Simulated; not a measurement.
Entries from a set of simulations; values are calculated unless marked as measured.

**Ir(111) / 5.0 Å vacuum / Zn(0001) under bias**

The cell holds 22 atoms: 11 Ir and 11 Zn. Its edges and angles: a = 2.715 Å, b = 2.715 Å, c = 64.996 Å, α = 90.0°, β = 90.0°, γ = 120.0°. It derives from Ir and Zn. Regions: left lead, 11 atoms (11 Ir); right lead, 11 atoms (11 Zn). Vacuum lies along c.

```
method                    : plane-wave DFT, LDA, PAW files; density and current solved under bias between two reservoirs (Landauer), atoms on ideal sites; PAW set soft_1 (and 1 further level or step)
program                   : unnamed code
settings of one run       : cutoff 420 eV, 8×8×1 k-mesh, Fermi-Dirac occupations, smearing width 0.1 eV, left face Ir(111), right face Zn(0001), gap 5 A, plane to plane, PAW set soft 1
cost                      : 1 run, 13 min in all on 4 threads of Arm Neoverse V1, shared host (the runs of this entry)
notes                     : The program’s warnings: xc potential rough in thin density. Spin-orbit coupling is left out, which matters for Ir.
conductance at 0 V        : 4.1e13 S/m²
current density at -1 V   : -4.03e13 A/m²
current density at -0.5 V : -2.10e13 A/m²
current density at 0.5 V  : 2.41e13 A/m²
current density at 1 V    : 5.25e13 A/m²
voltage drop at 1 V       : 0.972 V
```

The junction passes 5.2e13 A/m² at 1 V and has a conductance of 4.1e13 S/m² at 0 V. With 0.034 G0 per surface cell the junction is in the tunnelling regime.

[Logs are printed without paths, hosts, clocks, repeated set-up lines and the standing remarks that a program may print on its own settings, such as how far it seeks lower states.]

[Hosts, paths, dates, database ids (printed as entryN), source tags and the programs' standing remarks are cut or masked in the printed files.]
